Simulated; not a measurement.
# What went wrong? random alloy of the tetragonal HfO2-TiO2 line, x = 0.0625 (96 atoms)

Program: an electronic-structure code. The cell: 30 Hf, 64 O and 2 Ti.

File input.yaml:

```yaml
crystal:
  lattice:
    - [10.12207, 0.0, 0.0]
    - [0.0, 10.12207, 0.0]
    - [0.0, 0.0, 10.42705]
  atoms:
    - { symbol: Hf, position: [0.25321, 0.37379, 0.12399] }
    - { symbol: Hf, position: [0.24788, 0.12671, 0.37059] }
    - { symbol: O, position: [0.12845, 0.9985, 0.02561] }
    - { symbol: O, position: [0.12451, 0.00289, 0.27105] }
    - { symbol: O, position: [0.37436, 0.99924, 0.47717] }
    - { symbol: O, position: [0.37283, 0.99966, 0.22332] }
    - { symbol: Hf, position: [8.0e-05, 0.12615, 0.12289] }
    - { symbol: Hf, position: [0.00226, 0.37678, 0.37596] }
    - { symbol: O, position: [0.37678, 0.24865, 0.02476] }
    - { symbol: O, position: [0.37315, 0.24947, 0.27602] }
    - { symbol: O, position: [0.12363, 0.24922, 0.47368] }
    - { symbol: O, position: [0.12333, 0.24867, 0.22498] }
    - { symbol: Ti, position: [0.24779, 0.37546, 0.62818] }
    - { symbol: Hf, position: [0.25147, 0.12462, 0.8733] }
    - { symbol: O, position: [0.12352, 0.00334, 0.5251] }
    - { symbol: O, position: [0.12374, 0.00038, 0.77903] }
    - { symbol: O, position: [0.37524, 0.00122, 0.97558] }
    - { symbol: O, position: [0.3743, 0.99774, 0.72433] }
    [... 72 atom lines left out ...]
    - { symbol: Hf, position: [0.50165, 0.62805, 0.62646] }
    - { symbol: Hf, position: [0.50175, 0.87327, 0.87334] }
    - { symbol: O, position: [0.87215, 0.75243, 0.52451] }
    - { symbol: O, position: [0.87777, 0.74846, 0.77416] }
    - { symbol: O, position: [0.62519, 0.75182, 0.97512] }
    - { symbol: O, position: [0.62542, 0.75003, 0.72534] }
kpoints:
  mp_grid: { grid: [1, 1, 1] }
hamiltonian:
  xc: pbe
scf:
  occupations: { method: gaussian, width: 1.0 }
  max_iter: 80
output:
  forces: true
```

Started as:

```bash
$ dft run input.yaml --threads 4 --pin off --max-ram 8192MiB --backend cpu --events-out ev --progress --plain --runs-dir out
```

Numbers of over 12 decimals in the logs are rounded to 6 here.

Log:

```text
band count auto-derived: 729 (N_el = 1188.0; filled up to band 594; 690 by the electrons, moments and atoms)
Engine: dft, aarch64-unknown-linux-gnu
Pseudopotentials: kind: paw
Pseudopotential: Hf, paw, valence charge 26, recommended cutoff 420 eV (normal), Hf.paw
Pseudopotential: O, paw, valence charge 6, recommended cutoff 420 eV (normal), O.paw
Pseudopotential: Ti, paw, valence charge 12, recommended cutoff 420 eV (normal), Ti.paw
[... 5 lines on functional and potentials left out ...]
Crystal: 96 atoms, lattice volume = 1068.317 Å³
Basis set: ecut = 420 eV, 20911 PW (Γ), exchange–correlation on 144×144×144 points (8 copies of the dense FFT grid, shifted against one another)
Bands: 729, of which v1, the nominal top of the filled ones, is band 594 counted from 1 (593 counted from 0)
Symmetry: 1 space group operations
Space group: P1 (ITA 1), of the structure as read, at distance tolerance 1.0e-4 Å
k-points: 1
[... 7 lines on functional and potentials left out ...]
Initial density: superposition of atomic densities (neutral atoms: chi_scale 0, normalization atom), corrected by the library's trained network
Initial wavefunctions: pseudopotential atomic-orbital guess
Functional: x = pbe(κ = 0.804, μ = 0.219515), c = pbe(β = 0.066725)
SCF iter   1: F=—  HF=-513119.207336 eV  |F-HF|=—  |Δ(HF+E_count)|=         —  Δρ=4.62e-3  dr2=2.03e-1  ethr=1.77e-3  ⟨swp⟩=5.0  Hψ=2281  notcnv=0
preconditioner: auto → LDOS  [insulator: Δε(μ)=2.506 eV  Ē_g=18.153 eV  σ=1.000 eV  W_gap=0.91  n_scr=388 (ndim 8)  ℏωp=38.1 eV  f_vac=0.058  D(μ)=3.18/eV (n_scr^D=6)  ε∞_Penn≈5.4  β→1.0]
SCF iter   2: F=—  HF=-513119.237753 eV  |F-HF|=—  |Δ(HF+E_count)|=   3.04e-2  Δρ=3.47e-3  dr2=1.57e-1  ethr=1.71e-5  ⟨swp⟩=2.0  Hψ=1413  notcnv=0
SCF iter   3: F=—  HF=-513119.214801 eV  |F-HF|=—  |Δ(HF+E_count)|=   2.30e-2  Δρ=1.53e-3  dr2=2.71e-2  ethr=1.32e-5  ⟨swp⟩=2.0  Hψ=1248  notcnv=0
SCF iter   4: F=—  HF=-513119.209215 eV  |F-HF|=—  |Δ(HF+E_count)|=   5.59e-3  Δρ=3.05e-4  dr2=1.05e-3  ethr=2.28e-6  ⟨swp⟩=2.0  Hψ=871  notcnv=0
SCF iter   5: F=—  HF=-513119.209144 eV  |F-HF|=—  |Δ(HF+E_count)|=   7.05e-5  Δρ=9.91e-5  dr2=9.76e-5  ethr=8.80e-8  ⟨swp⟩=2.0  Hψ=1144  notcnv=0
SCF iter   6: F=—  HF=-513119.209469 eV  |F-HF|=—  |Δ(HF+E_count)|=   3.25e-4  Δρ=2.97e-5  dr2=4.60e-6  ethr=8.21e-9  ⟨swp⟩=2.0  Hψ=1290  notcnv=0
SCF iter   7: F=—  HF=-513119.209470 eV  |F-HF|=—  |Δ(HF+E_count)|=   1.51e-6  Δρ=1.18e-5  dr2=1.11e-6  ethr=8.42e-11  ⟨swp⟩=5.0  Hψ=2525  notcnv=0
SCF iter   8: F=-513119.209470 eV  HF=-513119.209470 eV  |F-HF|=1.30e-8  |Δ(HF+E_count)|=   6.68e-8  Δρ=2.63e-6  dr2=4.38e-8  ethr=8.42e-11  ⟨swp⟩=4.0  Hψ=2120  notcnv=0
SCF 1 converged in 8 iterations: F = -513119.209470 eV  dr2 = 4.38e-8
[...]
SCF converged after 8 iterations
Free energy (F): -513119.209470 eV
Harris-Foulkes:  -513119.209470 eV  (|F-HF|=1.30e-8)
Internal energy: -513117.832699 eV  (E = F + TS)
E sigma→0 (E₀):  -513118.521085 eV
Entropy (-TS):   -1.376771 eV (-14.341 meV/atom)
Fermi energy:    16.076059 eV
--- Per-component energies (eV) ---
  E_band       = 438.035441
  E_kinetic    = 24404.713507
  E_local      = -181390.648695  (includes V_loc(G=0)·N_el)
  E_nonlocal   = -34209.314047
  E_hartree    = 82877.158807
  E_xc         = -13926.272393
  E_vxc        = -14268.659708  (∫ρ·V_xc dr)
  E_paw        = -220017.330952  (= ΣΔE_a)
  E_vpaw       = 40147.471957  (= ΣTr[D̂ρ^β])
  E_aug_tail   = 0.160460  (compensation charges beyond the density's cutoff)
  E_ewald      = -170856.299385
  E_smearing   = -1.376771  (= −TS)
  E_closure    = 0.000000  (closes the sum)
  Σ components = -513119.209470   (vs F -513119.209470, Δ=0.00e0)
--- Forces (eV/Å), atoms counted from 1 ---
  atom   1  Hf    -0.46384501    -0.01142011     0.10815939
  atom   2  Hf    -0.07336050    -0.12580691     0.90548677
  atom   3  O     -0.39814725     0.44235743    -0.03159616
  atom   4  O     -0.32375862    -0.57937263     0.63521705
  atom   5  O      0.00259985     0.11775187    -0.70445977
  atom   6  O      0.50961734     0.20907329     0.38006649
  atom   7  Hf     0.23008442    -0.66397637     0.26221227
  atom   8  Hf    -0.53243035    -0.26066590     0.02804405
  atom   9  O     -0.08101104     0.21185985     0.23255446
  atom  10  O      0.35763456     0.30333215    -0.21384984
  atom  11  O      0.11041825     0.08236863     0.15170155
  atom  12  O      0.59378856     0.51578692    -0.09841121
  atom  13  Ti     0.70089421    -0.29631557    -0.18808547
  atom  14  Hf     0.10426267     0.06089425     0.29381404
[...]
atom  95  O      0.80549202    -1.24608979    -0.84967228
  atom  96  O      0.03381321     0.20259546     0.38886473
  max |Σ_I F_I| component: 6.55e-5 eV/Å
```

Wall time 24 s (4 threads of Arm Neoverse V2, shared host); peak memory 2.1 GiB.

Against a sound run (Kohn-Sham DFT, PBE, PAW (set soft_2), plane waves):

* r.m.s. difference of force components: 75.54 meV/Å
* longest difference of force vectors: 335.9 meV/Å
* force difference over r.m.s. force: 16.37 %

What is at fault here, and what would mend it?

A smearing of electronvolts: scf.occupations.width = 1.0.

The fix is to set scf.occupations.width back to 0.025.

The run converged all the same, so the exit status doesn't show the fault.

[Logs are printed without paths, hosts, clocks, repeated set-up lines and the standing remarks that a program may print on its own settings, such as how far it seeks lower states.]

[Hosts, paths, dates, database ids (printed as entryN), source tags and the programs' standing remarks are cut or masked in the printed files.]
